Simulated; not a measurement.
## The HfSi2N4 monolayer under a gate

Aim: charge, voltage and capacitance of the HfSi2N4 monolayer in a field-effect set-up.

Program: an electronic-structure code. Level of theory: plane-wave DFT, PBE-D3(BJ), built-in PAW, in the first sound run; inputs show where later runs differ. Results are calculated unless marked as measured.

### Step 1. Set-up

The cell holds 7 atoms: 4 N, 2 Si and 1 Hf. Its edges and angles: a = 2.920 Å, b = 2.920 Å, c = 45.964 Å, α = 90.0°, β = 90.0°, γ = 120.0°. Vacuum lies along c.

Structure file:

```xyz
7
Lattice="2.9200 0.0000 0.0000 -1.4600 2.5288 0.0000 0.0000 0.0000 45.9642" Properties=species:S:1:pos:R:3
N     0.0000    0.0000   19.2500
Si    0.0000    1.6859   19.7194
N     0.0000    1.6859   21.4694
Hf    0.0000    0.0000   22.9821
N     0.0000    1.6859   24.4947
Si    0.0000    1.6859   26.2447
N     0.0000    0.0000   26.7142
```

### Step 2. Relaxing the slab

The starting cell is a guess, so the in-plane lattice and the atoms are relaxed first, with the slab cut off from its images along the normal.

Input file input.yaml:

```yaml
crystal:
  lattice:
    - [2.92, 0.0, 0.0]
    - [-1.46, 2.5287941791, 0.0]
    - [0.0, 0.0, 45.9641524286]
  atoms:
    - { symbol: "N", position: [0.0, 0.0, 0.4188046332] }
    - { symbol: Si, position: [0.3333333333, 0.6666666667, 0.4290176418] }
    - { symbol: "N", position: [0.3333333333, 0.6666666667, 0.4670907903] }
    - { symbol: Hf, position: [0.0, 0.0, 0.5] }
    - { symbol: "N", position: [0.3333333333, 0.6666666667, 0.5329092097] }
    - { symbol: Si, position: [0.3333333333, 0.6666666667, 0.5709823582] }
    - { symbol: "N", position: [0.0, 0.0, 0.5811953668] }
  periodic: [true, true, false]
kpoints:
  mp_grid: { grid: [12, 12, 1] }
hamiltonian:
  xc: pbe
  dispersion: d3bj
scf:
  occupations: { method: fermi_dirac, width: 0.05 }
  convergence: { dr2_threshold: 1.0e-09 }
relax:
  f_tol: 0.004
  max_steps: 90
  cell: {}
output:
  write_potential: true
  write_density: true
  volumetric_format: npy
```

Command:

```
$ dft run input.yaml --threads 4 --pin off --max-ram 16384MiB --backend cpu --events-out ev --progress --plain --runs-dir out
```

Numbers of over 12 decimals in the logs are rounded to 6 here.

The log of the run:

```text
Warning: relax.cell: scf.convergence.dr2_threshold = 1e-9 eV is looser than the 2.2951074002e-10 eV advised for a relaxation that steers and ends on the stress (1e-10 eV for each atom of the cell: 7, times the square of relax.cell.stress_2d_tol = 0.05 N/m over 17.5 Å (the atoms' height at the walk's start and 5 Å past either face), 2.863e-2 GPa, over a crystal's default 0.05). What an SCF threshold leaves in a stress goes as its square root, and in the free energy as the threshold itself, and one threshold admits the most on a small cell: [figures from the program's tests cut] Set scf.convergence.dr2_threshold to 2.2951074002e-10 eV or tighter. [rest of the remark cut]
Engine: dft, x86_64-unknown-linux-gnu
Pseudopotentials: kind: paw
Pseudopotential: N, paw, valence charge 5, recommended cutoff 420 eV (normal), N.paw
Pseudopotential: Si, paw, valence charge 4, recommended cutoff 420 eV (normal), Si.paw
Pseudopotential: Hf, paw, valence charge 26, recommended cutoff 420 eV (normal), Hf.paw
Functional definition: PBE
  parameter kappa = 0.804
  parameter beta = 0.066725
  exchange = pbe_x(kappa = kappa, mu = beta*pi^2/3)
  correlation = pbe_c(beta = beta)
Crystal: 7 atoms, lattice volume = 339.403 Å³
Basis set: ecut = 420 eV, 6573 PW (Γ), exchange–correlation on 40×40×640 points (8 copies of the dense FFT grid, shifted against one another)
Bands: 34, of which v1, the nominal top of the filled ones, is band 27 counted from 1 (26 counted from 0)
Symmetry: 12 space group operations
Space group: P-6m2 (ITA 187), of the structure as read, at distance tolerance 7.0e-5 Å
k-points: 19 of 144 (time reversal used)
Non-local potential: N, projectors of the file, l = 0: 2, l = 1: 2, l = 2: 1
Non-local potential: Si, projectors of the file, l = 0: 2, l = 1: 2, l = 2: 2
Non-local potential: Hf, projectors of the file, l = 0: 3, l = 1: 2, l = 2: 2, l = 3: 3
PAW form: soft (Blöchl's): semilocal exchange-correlation on the pseudo side does not see the compensation charge
PAW one-centre angular grid: N, 110 points (default); XC on 64 Gauss nodes
PAW one-centre angular grid: Si, 110 points (default); XC on 64 Gauss nodes
PAW one-centre angular grid: Hf, 590 points (default); XC on 64 Gauss nodes
Initial density: superposition of atomic densities (neutral atoms: chi_scale 0, normalization atom), corrected by the library's trained network
Initial wavefunctions: pseudopotential atomic-orbital guess
Functional: x = pbe(κ = 0.804, μ = 0.219515), c = pbe(β = 0.066725)
SCF iter   1: F=—  HF=-18536.021564 eV  |F-HF|=—  |Δ(HF+E_count)|=         —  Δρ=5.53e-3  dr2=1.75e-1  ethr=1.77e-3  ⟨swp⟩=13.6  Hψ=5264  notcnv=0  defer=17
preconditioner: auto → LDOS  [insulator: Δε(μ)=0.238 eV  Ē_g=13.061 eV  σ=0.050 eV  W_gap=0.83  n_scr=28 (ndim 8)  ℏωp=13.7 eV  f_vac=0.763  D(μ)=0.17/eV (n_scr^D=4)  ε∞_Penn≈2.1  β→1.0]
SCF iter   2: F=—  HF=-18536.032777 eV  |F-HF|=—  |Δ(HF+E_count)|=   1.12e-2  Δρ=5.94e-3  dr2=2.65e-1  ethr=3.25e-4  ⟨swp⟩=5.0  Hψ=1746  notcnv=0  defer=30
SCF iter   3: F=—  HF=-18536.001303 eV  |F-HF|=—  |Δ(HF+E_count)|=   3.15e-2  Δρ=1.03e-3  dr2=7.51e-3  ethr=3.25e-4  ⟨swp⟩=3.9  Hψ=1170  notcnv=0  defer=31
SCF iter   4: F=—  HF=-18536.001977 eV  |F-HF|=—  |Δ(HF+E_count)|=   6.74e-4  Δρ=4.47e-4  dr2=7.64e-4  ethr=1.39e-5  ⟨swp⟩=3.5  Hψ=1634  notcnv=0  defer=30
SCF iter   5: F=—  HF=-18536.001805 eV  |F-HF|=—  |Δ(HF+E_count)|=   1.72e-4  Δρ=1.63e-4  dr2=8.02e-5  ethr=1.42e-6  ⟨swp⟩=3.3  Hψ=1494  notcnv=0  defer=30
SCF iter   6: F=—  HF=-18536.001708 eV  |F-HF|=—  |Δ(HF+E_count)|=   9.67e-5  Δρ=7.33e-5  dr2=3.08e-5  ethr=1.49e-7  ⟨swp⟩=3.7  Hψ=1592  notcnv=0  defer=30
SCF iter   7: F=—  HF=-18536.001699 eV  |F-HF|=—  |Δ(HF+E_count)|=   9.02e-6  Δρ=2.16e-5  dr2=1.69e-6  ethr=5.70e-8  ⟨swp⟩=3.4  Hψ=1417  notcnv=0  defer=30
SCF iter   8: F=—  HF=-18536.001757 eV  |F-HF|=—  |Δ(HF+E_count)|=   5.73e-5  Δρ=5.76e-6  dr2=6.95e-8  ethr=3.12e-9  ⟨swp⟩=3.9  Hψ=1604  notcnv=0  defer=30
SCF iter   9: F=—  HF=-18536.001757 eV  |F-HF|=—  |Δ(HF+E_count)|=   9.46e-8  Δρ=3.08e-6  dr2=1.75e-8  ethr=1.29e-10  ⟨swp⟩=3.7  Hψ=1656  notcnv=0  defer=30
SCF iter  10: F=—  HF=-18536.001757 eV  |F-HF|=—  |Δ(HF+E_count)|=   7.94e-8  Δρ=8.30e-7  dr2=1.05e-9  ethr=3.25e-11  ⟨swp⟩=3.3  Hψ=1414  notcnv=0  defer=30
SCF iter  11: F=-18536.001757 eV  HF=-18536.001757 eV  |F-HF|=1.24e-10  |Δ(HF+E_count)|=   1.44e-8  Δρ=2.21e-7  dr2=2.03e-10  ethr=1.85e-12  ⟨swp⟩=13.6  Hψ=6124  notcnv=0
SCF 1 converged in 11 iterations: F = -18536.001757 eV  dr2 = 2.03e-10
  greatest PAW one-centre occupation: 0.999 electrons in one spin orbital (limit 2), on the Hf atom at site 3 (counted from 0), in its partial waves of l = 0
relax step   1: F+E_penalty+E_count = -18536.00175680 eV  Δ(F+E_penalty+E_count) = +0.000e0 eV  max|allowed force component| = 3.976e0 eV/Å  Δτ_max = 0.0000 Å  P = +16.063 N/m  Ω = 339.403 Å³  fix = [c, alpha, beta]  reactions: c +0.000 N/m  (11 SCF iters, accepted)
Crystal: 7 atoms, lattice volume = 346.804 Å³
Basis set: ecut = 420 eV, 6657 PW (Γ), exchange–correlation on 40×40×640 points (8 copies of the dense FFT grid, shifted against one another)
Initial density: handed on by an earlier stage of this run
Initial wavefunctions: those handed on with the density
iter 1 solved again at ethr=2.42e-3 eV; its pass at ethr=3.10e-3 eV (dr2=1.30e0 eV) is discarded
SCF iter   1: F=—  HF=-18537.636511 eV  |F-HF|=—  |Δ(HF+E_count)|=         —  Δρ=1.69e-2  dr2=1.32e0  ethr=2.42e-3  ⟨swp⟩=2.4  Hψ=5209  notcnv=0  defer=1
preconditioner: auto → Resta (q_TF=auto, 2.001 Å⁻¹)  ε∞=2.0  [insulator: Δε(μ)=1.098 eV  Ē_g=13.458 eV  σ=0.050 eV  W_gap=1.00  n_scr=28 (ndim 8)  ℏωp=13.5 eV  f_vac=0.775  D(μ)=0.00/eV (n_scr^D=0)  ε∞_Penn≈2.0  vacuum switching on, ρ_ref=1.3e-2 e/Å³]
SCF iter   2: F=—  HF=-18537.384229 eV  |F-HF|=—  |Δ(HF+E_count)|=   2.52e-1  Δρ=7.06e-3  dr2=2.79e-1  ethr=2.42e-3  ⟨swp⟩=6.0  Hψ=2032  notcnv=0  defer=21
SCF iter   3: F=—  HF=-18537.341886 eV  |F-HF|=—  |Δ(HF+E_count)|=   4.23e-2  Δρ=4.54e-3  dr2=5.54e-2  ethr=5.17e-4  ⟨swp⟩=5.6  Hψ=1662  notcnv=0  defer=35
SCF iter   4: F=—  HF=-18537.338425 eV  |F-HF|=—  |Δ(HF+E_count)|=   3.46e-3  Δρ=2.20e-3  dr2=1.11e-2  ethr=1.03e-4  ⟨swp⟩=3.3  Hψ=1580  notcnv=0  defer=35
SCF iter   5: F=—  HF=-18537.337459 eV  |F-HF|=—  |Δ(HF+E_count)|=   9.66e-4  Δρ=6.38e-4  dr2=8.49e-4  ethr=2.06e-5  ⟨swp⟩=3.1  Hψ=1336  notcnv=0  defer=35
SCF iter   6: F=—  HF=-18537.337580 eV  |F-HF|=—  |Δ(HF+E_count)|=   1.21e-4  Δρ=1.90e-4  dr2=9.78e-5  ethr=1.57e-6  ⟨swp⟩=3.7  Hψ=1549  notcnv=0  defer=35
[...]
relax step   5: F+E_penalty+E_count = -18537.56260614 eV  Δ(F+E_penalty+E_count) = -1.990e-3 eV  max|allowed force component| = 3.249e-2 eV/Å  Δτ_max = 0.0051 Å  P = +0.031 N/m  Ω = 362.451 Å³  energy of the carried Pulay correction = -1.504e-2 eV  fix = [c, alpha, beta]  reactions: c +0.000 N/m  (8 SCF iters, accepted)
[...]
relax step   6: F+E_penalty+E_count = -18537.56263492 eV  Δ(F+E_penalty+E_count) = -2.878e-5 eV  max|allowed force component| = 8.249e-4 eV/Å  Δτ_max = 0.0012 Å  P = +0.002 N/m  Ω = 362.471 Å³  energy of the carried Pulay correction = -1.505e-2 eV  fix = [c, alpha, beta]  reactions: c +0.000 N/m  (6 SCF iters, accepted)
[...]
relax step   7: F+E_penalty+E_count = -18537.58632930 eV  Δ(F+E_penalty+E_count) = -2.369e-2 eV  max|allowed force component| = 9.928e-4 eV/Å  Δτ_max = 0.0000 Å  P = +0.573 N/m  Ω = 362.471 Å³  fix = [c, alpha, beta]  reactions: c +0.000 N/m  stress off target by 5.73e-1 N/m on what of the cell is left free  SCF on the basis re-selected at this cell (its energy is not comparable with the rows above)  (7 SCF iters)
[...]
relax step   8: F+E_penalty+E_count = -18537.58614694 eV  Δ(F+E_penalty+E_count) = +1.824e-4 eV  max|allowed force component| = 3.048e-3 eV/Å  Δτ_max = 0.0018 Å  P = +0.042 N/m  Ω = 363.139 Å³  energy of the carried Pulay correction = -4.574e-4 eV  fix = [c, alpha, beta]  reactions: c +0.000 N/m  (7 SCF iters, accepted)
iter 1 solved again at ethr=1.82e-7 eV; its pass at ethr=3.10e-3 eV (dr2=9.85e-5 eV) is discarded
SCF iter   1: F=—  HF=-18537.586389 eV  |F-HF|=—  |Δ(HF+E_count)|=         —  Δρ=6.12e-6  dr2=2.91e-8  ethr=1.82e-7  ⟨swp⟩=6.5  Hψ=8891  notcnv=0
eigensolver tolerance schedule: the retry pair's looser diagonalisation over-reported the residual by 3379.86 of it (diagonalisation noise at 0.25 of the residual, at the tolerance the schedule requests for it); recorded, not acted on — ethr = c·dr2/N_el stays at c = 1.0e-1
preconditioner: auto → Resta (q_TF=auto, 1.986 Å⁻¹)  ε∞=2.0  [insulator: Δε(μ)=1.580 eV  Ē_g=13.259 eV  σ=0.050 eV  W_gap=1.00  n_scr=28 (ndim 8)  ℏωp=13.2 eV  f_vac=0.775  D(μ)=0.00/eV (n_scr^D=0)  ε∞_Penn≈2.0  vacuum switching on, ρ_ref=1.3e-2 e/Å³]
SCF iter   2: F=—  HF=-18537.586559 eV  |F-HF|=—  |Δ(HF+E_count)|=   1.71e-4  Δρ=3.08e-6  dr2=1.33e-8  ethr=5.40e-11  ⟨swp⟩=6.4  Hψ=2817  notcnv=0
SCF iter   3: F=—  HF=-18537.586562 eV  |F-HF|=—  |Δ(HF+E_count)|=   3.10e-6  Δρ=1.77e-6  dr2=2.58e-9  ethr=2.47e-11  ⟨swp⟩=3.2  Hψ=1038  notcnv=0
iter 4 met the thresholds in force, and the SCF goes on: an eigenvalue changes by 1.86 meV, over its tolerance of 1.19 meV (output.eigenvalues, Limitations)
SCF iter   4: F=-18537.586565 eV  HF=-18537.586565 eV  |F-HF|=8.49e-7  |Δ(HF+E_count)|=   2.13e-6  Δρ=7.46e-7  dr2=7.23e-10  ethr=1.85e-12  ⟨swp⟩=23.0  Hψ=6985  notcnv=0
SCF iter   5: F=-18537.586565 eV  HF=-18537.586565 eV  |F-HF|=2.18e-8  |Δ(HF+E_count)|=   8.28e-7  Δρ=9.33e-8  dr2=2.50e-11  ethr=1.34e-12  ⟨swp⟩=13.2  Hψ=5684  notcnv=0
SCF 9 converged in 5 iterations: F = -18537.586565 eV  dr2 = 2.50e-11
relax step   9: F+E_penalty+E_count = -18537.58656536 eV  Δ(F+E_penalty+E_count) = -4.184e-4 eV  max|allowed force component| = 3.066e-3 eV/Å  Δτ_max = 0.0000 Å  P = +0.046 N/m  Ω = 363.139 Å³  fix = [c, alpha, beta]  reactions: c +0.000 N/m  stress off target by 4.62e-2 N/m on what of the cell is left free  SCF on the basis re-selected at this cell (its energy is not comparable with the rows above)  (5 SCF iters)
basis re-selected at this cell: Δ(F+E_penalty+E_count) = -4.184e-4 eV, ΔP = +0.004 N/m vs the last step (what re-selecting the basis moved, of the pressure what is left beyond the Pulay correction that the steps carried, after the strain that the cell walked since its last selection, with what the two solves' SCF thresholds leave and, on support functions, any second-order correction that the steps lacked; it is no m [...]
WARN: The output density's exchange-correlation potential varies sharply where the density is thin. Do not read a vacuum level from v_tot or v_xc, or from such a field of the output density. On a cell that repeats whose density bears no net charge and no dipole along the vacuum's axis use v_es (v_loc + v_h of the components); under efield.dipole_correction with no amplitude use v_es + v_field, which holds any externa [...]
SCF converged after 5 iterations
an eigenvalue changed by more than its tolerance at an iteration that met the thresholds in force, so the SCF went on 1 time: the last check found none over its tolerance
Free energy (F): -18537.586565 eV
Harris-Foulkes:  -18537.586565 eV  (|F-HF|=2.18e-8)
Internal energy: -18537.586565 eV  (E = F + TS)
E sigma→0 (E₀):  -18537.586565 eV
Entropy (-TS):   -0.000000 eV (-0.000 meV/atom)
Fermi energy:    -5.575572 eV
--- Per-component energies (eV) ---
  E_band       = -992.024074
  E_kinetic    = 1047.315662
  E_local      = -314396.304946  (includes V_loc(G=0)·N_el)
  E_nonlocal   = -1013.290531
  E_hartree    = 156353.538702
  E_xc         = -656.422462
  E_vxc        = -672.889983  (∫ρ·V_xc dr)
  E_paw        = -8465.194666  (= ΣΔE_a)
  E_vpaw       = 1336.068454  (= ΣTr[D̂ρ^β])
  E_aug_tail   = 0.000399  (compensation charges beyond the density's cutoff)
  E_ewald      = 148594.416828
  E_disp       = -1.645550  (pairwise vdW)
  E_smearing   = -0.000000  (= −TS)
  E_closure    = -0.000000  (closes the sum)
  Σ components = -18537.586565   (vs F -18537.586565, Δ=0.00e0)
--- Forces (eV/Å), atoms counted from 1 ---
  atom   1  N      0.00000000    -0.00000000    -0.00159506
  atom   2  Si     0.00000000     0.00000000    -0.00179339
  atom   3  N     -0.00000000    -0.00000000     0.00306576
  atom   4  Hf    -0.00000000    -0.00000000     0.00000000
  atom   5  N      0.00000000    -0.00000000    -0.00306576
  atom   6  Si     0.00000000     0.00000000     0.00179339
  atom   7  N      0.00000000    -0.00000000     0.00159506
  max |Σ_I F_I| component: 1.48e-16 eV/Å
--- 2D stress c σ (N/m, compression-positive) ---
        0.046167       0.000000       0.000000
        0.000000       0.046167       0.000000
        0.000000       0.000000       0.000000
  P = ½ c Tr σ = 0.0462 N/m
--- Band table (eV; the first three rows and the last of 19) ---
  k-point 0: bands = [... 23 lower, -8.4226, -7.3003, -7.1374, -7.1374, -3.7681, -2.1526, -1.7944, -0.8233, ... 3 higher]
  k-point 1: bands = [... 23 lower, -8.3070, -7.3796, -7.2539, -7.0982, -3.6811, -2.0270, -1.8983, -0.7535, ... 3 higher]
  k-point 2: bands = [... 23 lower, -7.9968, -7.6437, -7.5517, -7.1296, -3.9883, -1.8951, -1.5127, -0.5409, ... 3 higher]
  k-point 18: bands = [... 23 lower, -9.0731, -8.9300, -7.1284, -6.3156, -4.0299, -0.8768, -0.6691, 0.3588, ... 3 higher]
  the weakly bound empty levels are not read free of the cell's end (no_gap_told)
--- Relaxed structure (7 steps of the walk, 7 accepted, 2 SCFs on fresh bases) ---
  F+E_penalty+E_count = -18537.58656536 eV   max|allowed force component| = 3.066e-3 eV/Å   (the final SCF, on the basis selected at the relaxed cell)
  cell:  # Å, volume = 363.1391 Å³
    - [3.020380, 0.0, 0.0]
    - [-1.510190, 2.615726, 0.0]
    - [0.0, 0.0, 45.9641524286]
  atoms:
    - { symbol: N, position: [1.0573552618555e-17, -5.135725556199063e-17, 0.424494] }
    - { symbol: Si, position: [0.333333, 0.666667, 0.434941] }
    - { symbol: N, position: [0.333333, 0.666667, 0.472765] }
    - { symbol: Hf, position: [1.0573552618555e-17, -5.135725556199063e-17, 0.500000] }
    - { symbol: N, position: [0.333333, 0.666667, 0.527235] }
    - { symbol: Si, position: [0.333333, 0.666667, 0.565059] }
    - { symbol: N, position: [1.0573552618555e-17, -5.135725556199063e-17, 0.575506] }
```

It took 73 s on 4 threads of Intel Xeon Platinum 8375C at 2.90GHz (Ice Lake), shared host; peak memory 0.87 GiB.

Step by step:

| step | energy less that of the first step (eV) | largest force component (eV/Å) | volume (Å³) |
| --- | --- | --- | --- |
| 1 | 0.0000 | 3.9761 | 339.40 |
| 2 | -1.3357 | 0.8767 | 346.80 |
| 3 | -1.5406 | 0.8484 | 360.60 |
| 4 | -1.5589 | 0.2543 | 362.47 |
| 5 | -1.5608 | 0.0325 | 362.45 |
| 6 | -1.5609 | 0.0008 | 362.47 |
| 7* | -1.5846 | 0.0010 | 362.47 |
| 8 | -1.5844 | 0.0030 | 363.14 |
| 9* | -1.5848 | 0.0031 | 363.14 |

Relaxation steps marked * repeat the geometry before them on a plane-wave basis chosen anew for their cell, so energy and pressure can jump there.

The run keeps the 12 symmetry operations that it works with, so distortions that break them were not tested.

```csv
cell as run,before,after,change
a (Å),2.920,3.020,+3.4 %
b (Å),2.920,3.020,+3.4 %
```

The atoms that moved most (Å, along periodic axes as changes of fractional coordinates times the final cell, across vacuum about the mean position):

```
atom     dx     dy      dz  length
 Si6  0.000  0.000  -0.272   0.272
 Si2  0.000  0.000   0.272   0.272
  N7  0.000  0.000  -0.262   0.262
  N1  0.000  0.000   0.262   0.262
  N5  0.000  0.000  -0.261   0.261
  N3  0.000  0.000   0.261   0.261
```

The relaxed structure:

```xyz
7
Lattice="3.0204 0.0000 0.0000 -1.5102 2.6157 0.0000 0.0000 0.0000 45.9642" Properties=species:S:1:pos:R:3
N     0.0000    0.0000   19.5115
Si    0.0000    1.7438   19.9917
N     0.0000    1.7438   21.7302
Hf    0.0000    0.0000   22.9821
N     0.0000    1.7438   24.2339
Si    0.0000    1.7438   25.9725
N     0.0000    0.0000   26.4526
```

The lattice constant a goes from 2.920 to 3.020 Å.

(Continued in part 2 of 4.)

[Logs are printed without paths, hosts, clocks, repeated set-up lines and the standing remarks that a program may print on its own settings, such as how far it seeks lower states.]

[Hosts, paths, dates, database ids (printed as entryN), source tags and the programs' standing remarks are cut or masked in the printed files.]

[Maps of the electrostatic potential energy from the program leave out the sawtooth potential of an applied field or a dipole correction, so their vacuum need not be flat; planar profiles and work functions include it.]
